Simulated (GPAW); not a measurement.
# Work function of 1T-BiSI monolayer at several levels, part 2 of 2

Aim: the work function of both faces of 1T-BiSI monolayer, and its spread over functionals and bases. Where a layer proves gapped, the work function hangs on where the smearing puts the Fermi level, and the band edges take its place.

GPAW 26.7.0; GPAW, PAW setups; layer in a repeated cell with vacuum, relaxation of atoms and in-plane cell (the session's first sound run).

So far, upper work function (eV): step 3 (the slab's potential, PBE, GPAW) 5.52; step 5 (RPBE) 5.41; step 6 (GPAW, PAW setups) 5.72; step 7 (LDA) 5.79; step 8 (revPBE) 5.41.

### Step 9. Real-space grid: mode = "fd"

Level of this step: GPAW, PAW setups; slab in vacuum (GPAW).

A real-space grid is a second complete basis, so it checks the plane-wave result.

run.py reads:

```python
import json
import numpy as np
from ase import Atoms
from gpaw import GPAW

slab = Atoms(
    ['I', 'Bi', 'S'],
    positions=[
        [2.09468, 1.20936, 8.00000],
        [-0.00000, 0.00000, 10.18494],
        [0.00000, 2.41872, 11.52005]],
    cell=[[4.18935, -0.0, 0.0], [-2.09468, 3.62808, 0.0], [0.0, 0.0, 19.52]],
    pbc=[True, True, False])

slab.calc = GPAW(mode='fd', h=0.18, xc='PBE', kpts={'size': (9, 9, 1), 'gamma': True},
                 occupations={'name': 'fermi-dirac', 'width': 0.05}, nbands='160%',
                 convergence={'density': 1e-05}, maxiter=200,
                 poissonsolver={'dipolelayer': 'xy'},
                 symmetry={'tolerance': 1e-3}, txt='slab.txt')
result = {}
energy = slab.get_potential_energy()
fermi = slab.calc.get_fermi_level()
v = slab.calc.get_electrostatic_potential().mean((0, 1)) - fermi
n = slab.calc.get_pseudo_density().mean((0, 1))
L = slab.cell[2, 2]
z = np.arange(len(v)) * L / len(v)
low, high = slab.positions[:, 2].min(), slab.positions[:, 2].max()
below, above = np.interp([low - 5.8, high + 5.8], z, v)
slopes = [np.interp(x, z, np.gradient(v, z)) for x in (low - 5.8, high + 5.8)]
eps = np.array([[slab.calc.get_eigenvalues(k, s) for k in range(len(slab.calc.get_ibz_k_points()))]
                for s in range(slab.calc.get_number_of_spins())]) - fermi
top, bottom = eps[eps < 0].max(), eps[eps > 0].min()
dipole = slab.get_dipole_moment()[2]
print(f'energy {energy:.4f} eV, Fermi level {fermi:.4f} eV, dipole {dipole:.5f} e A')
print(f'potential 5.8 A off the faces, from the Fermi level: lower {below:.4f} eV, upper {above:.4f} eV')
print(f'slope of the potential there: lower {slopes[0]:.5f}, upper {slopes[1]:.5f} eV/A')
print(f'nearest levels on the mesh: {top:.4f} and {bottom:.4f} eV')
print('magnetic moment', round(slab.get_magnetic_moment(), 3))
result.update(energy=energy, fermi=fermi, dipole=dipole, below=below, above=above, slopes=slopes, edges=[top, bottom],
              z=z.tolist(), v=v.tolist(), n=n.tolist(), positions=slab.positions.tolist(),
              forces=slab.get_forces(apply_constraint=False).tolist(), moments=slab.get_magnetic_moments().tolist())
json.dump(result, open('result.json', 'w'))
```

Started as:

```sh
OMP_NUM_THREADS=1 OPENBLAS_NUM_THREADS=1 python run.py
```

The program printed:

```text
energy -11.4357 eV, Fermi level -5.3216 eV, dipole -0.03467 e A
potential 5.8 A off the faces, from the Fermi level: lower 5.1153 eV, upper 5.5279 eV
slope of the potential there: lower -0.00000, upper 0.00000 eV/A
nearest levels on the mesh: -1.0128 and 0.9180 eV
magnetic moment 0.0
```

Wall time 89 s (1 thread of Arm Neoverse V1, shared host); peak memory 0.51 GiB.

Numbers from this step:

```
dipole along the normal                    : -0.03467 e·Å
levels nearest the Fermi level on the mesh : -1.013, 0.9180 eV from the Fermi level
upper work function                        : 5.528 eV
lower work function                        : 5.115 eV
upper ionisation energy                    : 6.541 eV
```

The electrostatic potential energy of an electron (without an applied field's), less the Fermi level, planar mean by z:

z (Å), electrostatic potential energy of an electron (without an applied field's), less the Fermi level, planar mean (eV) and a bar from the least value:
```
      0.0        5.3 ##############################
      0.5        5.1 #############################
      1.0        5.1 #############################
      1.5        5.1 #############################
      2.0        5.1 #############################
      2.5        5.1 #############################
      3.0        5.1 #############################
      3.5        5.1 #############################
      4.0        5.1 #############################
      4.5        5.1 #############################
      5.0        5.1 #############################
      5.5        5.1 #############################
      6.0        5.0 #############################
      6.5        4.5 ############################
      7.0        2.5 #########################
      7.5       -4.8 ##############
      8.0      -13.7 
      8.5       -5.6 #############
      9.0       -0.2 #####################
      9.5       -3.6 ################
     10.0      -13.1 #
     10.5      -11.4 ####
     11.0       -6.0 ############
     11.5      -10.2 #####
     12.0       -1.2 ####################
     12.5        4.0 ############################
     13.0        5.2 #############################
     13.5        5.5 ##############################
     14.0        5.5 ##############################
     14.5        5.5 ##############################
     15.0        5.5 ##############################
     15.5        5.5 ##############################
     16.0        5.5 ##############################
     16.5        5.5 ##############################
     17.0        5.5 ##############################
     17.5        5.5 ##############################
     18.0        5.5 ##############################
     18.5        5.5 ##############################
     19.0        5.5 ##############################
```

The highest filled level lies 1.01 eV under the Fermi level, so the ionisation energy from the upper face is 5.528 + 1.01 = 6.541 eV, against 6.544 eV in the base run.

### Step 10. Atomic orbitals: mode = "lcao"

Atom-centred orbitals end a few angstrom from the surface, which tests how much the density's tail matters.

Edit run.py of step 9 so:

```diff
@@ -14,4 +14,4 @@
 
-slab.calc = GPAW(mode='fd', h=0.18, xc='PBE', kpts={'size': (9, 9, 1), 'gamma': True},
-                 occupations={'name': 'fermi-dirac', 'width': 0.05}, nbands='160%',
+slab.calc = GPAW(mode='lcao', basis='dzp', h=0.18, xc='PBE', kpts={'size': (9, 9, 1), 'gamma': True},
+                 occupations={'name': 'fermi-dirac', 'width': 0.05}, nbands='120%',
                  convergence={'density': 1e-05}, maxiter=200,
```

The program printed:

```text
energy -9.8252 eV, Fermi level -5.1555 eV, dipole -0.03895 e A
potential 5.8 A off the faces, from the Fermi level: lower 4.9237 eV, upper 5.3873 eV
slope of the potential there: lower 0.00000, upper 0.00000 eV/A
nearest levels on the mesh: -1.0232 and 0.9461 eV
magnetic moment 0.0
```

Elapsed: 19 s, on 1 thread; peak memory 0.28 GiB.

This step gave:

| Property | Result |
| --- | --- |
| dipole along the normal | -0.03895 e·Å |
| levels nearest the Fermi level on the mesh | -1.023, 0.9461 eV from the Fermi level |
| upper work function | 5.387 eV |
| lower work function | 4.924 eV |
| upper ionisation energy | 6.411 eV |

Table of electrostatic potential energy of an electron (without an applied field's), less the Fermi level, planar mean by z:

| z (Å) | electrostatic potential energy of an electron (without an applied field's), less the Fermi level, planar mean (eV) |
| --- | --- |
| 0.0 | 5.16 |
| 0.5 | 4.92 |
| 1.0 | 4.92 |
| 1.5 | 4.92 |
| 2.0 | 4.92 |
| 2.5 | 4.92 |
| 3.0 | 4.92 |
| 3.5 | 4.92 |
| 4.0 | 4.92 |
| 4.5 | 4.92 |
| 5.0 | 4.92 |
| 5.5 | 4.92 |
| 6.0 | 4.86 |
| 6.5 | 4.47 |
| 7.0 | 2.49 |
| 7.5 | -4.81 |
| 8.0 | -13.8 |
| 8.5 | -5.79 |
| 9.0 | -0.469 |
| 9.5 | -3.88 |
| 10.0 | -13.4 |
| 10.5 | -11.6 |
| 11.0 | -6.19 |
| 11.5 | -10.3 |
| 12.0 | -1.20 |
| 12.5 | 3.96 |
| 13.0 | 5.16 |
| 13.5 | 5.36 |
| 14.0 | 5.39 |
| 14.5 | 5.39 |
| 15.0 | 5.39 |
| 15.5 | 5.39 |
| 16.0 | 5.39 |
| 16.5 | 5.39 |
| 17.0 | 5.39 |
| 17.5 | 5.39 |
| 18.0 | 5.39 |
| 18.5 | 5.39 |
| 19.0 | 5.39 |

The highest filled level lies 1.02 eV under the Fermi level, so the ionisation energy from the upper face is 5.387 + 1.02 = 6.411 eV, against 6.544 eV in the base run.

### Step 11. Cost and result by level

Times are for 1 thread of Arm Neoverse V1, shared host. The series side by side:

| no. | run | upper ionisation energy (eV) | time | memory (GiB) |
| --- | --- | --- | --- | --- |
| 1 | pw | 6.544 | 26 s | 0.22 |
| 2 | vdW DF2 | 6.904 | 36 s | 0.42 |
| 3 | RPBE | 6.470 | 26 s | 0.22 |
| 4 | optPBE vdW | 6.751 | 36 s | 0.42 |
| 5 | LDA | 6.744 | 25 s | 0.21 |
| 6 | revPBE | 6.464 | 26 s | 0.22 |
| 7 | fd | 6.541 | 89 s | 0.51 |
| 8 | lcao | 6.411 | 19 s | 0.28 |

### Step 12. Side by side

Results and costs are gathered.

This step: comparison of work functions, dipole and cost (GPAW 26.7.0).

Ladder, by row:

| step | code | work function, upper (eV) | work function, lower (eV) | dipole (e Å) | wall time (s) | peak memory (GiB) | threads |
| --- | --- | --- | --- | --- | --- | --- | --- |
| pw | GPAW | 5.524 | 5.109 | -0.03471 | 26.15 | 0.22 | 1 |
| vdW-DF2 | GPAW | 5.89 | 5.461 | -0.03602 | 36.12 | 0.42 | 1 |
| RPBE | GPAW | 5.408 | 4.989 | -0.0351 | 25.65 | 0.22 | 1 |
| optPBE-vdW | GPAW | 5.723 | 5.306 | -0.03492 | 35.96 | 0.42 | 1 |
| LDA | GPAW | 5.793 | 5.411 | -0.03199 | 24.63 | 0.21 | 1 |
| revPBE | GPAW | 5.41 | 4.995 | -0.03479 | 25.51 | 0.22 | 1 |
| fd | GPAW | 5.528 | 5.115 | -0.03467 | 88.81 | 0.51 | 1 |
| lcao | GPAW | 5.387 | 4.924 | -0.03895 | 18.9 | 0.28 | 1 |

### Step 13. Results

* work function, upper and lower face (Fermi level placed in the gap by the smearing): 5.524 and 5.109 eV
* ionisation energy from the upper face (highest filled level on the mesh): 6.54 eV
* electron affinity from the upper face (lowest empty Kohn-Sham level on the mesh): 4.61 eV
* dipole along the normal: -0.0347 e Å

With plane waves and PBE the ionisation energy from the upper face is 6.54 eV and the Kohn-Sham electron affinity 4.61 eV. The two faces differ by 0.41 eV, the step that the slab's dipole makes (e p/(ε0 A) gives 0.41 eV), so the dipole layer is needed. The levels nearest the Fermi level on the mesh lie 1.93 eV apart, so the slab is gapped there: the smearing puts the Fermi level inside the gap, and from either face the ionisation energy is the work function plus 1.0 eV. Both are Kohn-Sham levels on the mesh, and semilocal gaps are too small, so the affinity tends to come out too large and the ionisation energy too small. Work functions of a gapped slab move with the place of the Fermi level in the gap; over the runs without a planted fault the highest filled level on the mesh lies 6.41 (lcao) to 6.90 eV (vdW-DF2) under the upper vacuum level. With elements this heavy, spin-orbit coupling can move band edges by tenths of an eV. The relaxation of atoms and cell ran in a fully periodic cell without the dipole layer, so the atoms of this polar layer felt a small spurious field. The layer's cell and atoms come from the relaxation; spin-orbit coupling and temperature are left out.

[Logs are printed without paths, hosts, clocks, repeated set-up lines and the standing remarks that a program may print on its own settings, such as how far it seeks lower states.]

[Hosts, paths, dates, database ids (printed as entryN), source tags and the programs' standing remarks are cut or masked in the printed files.]
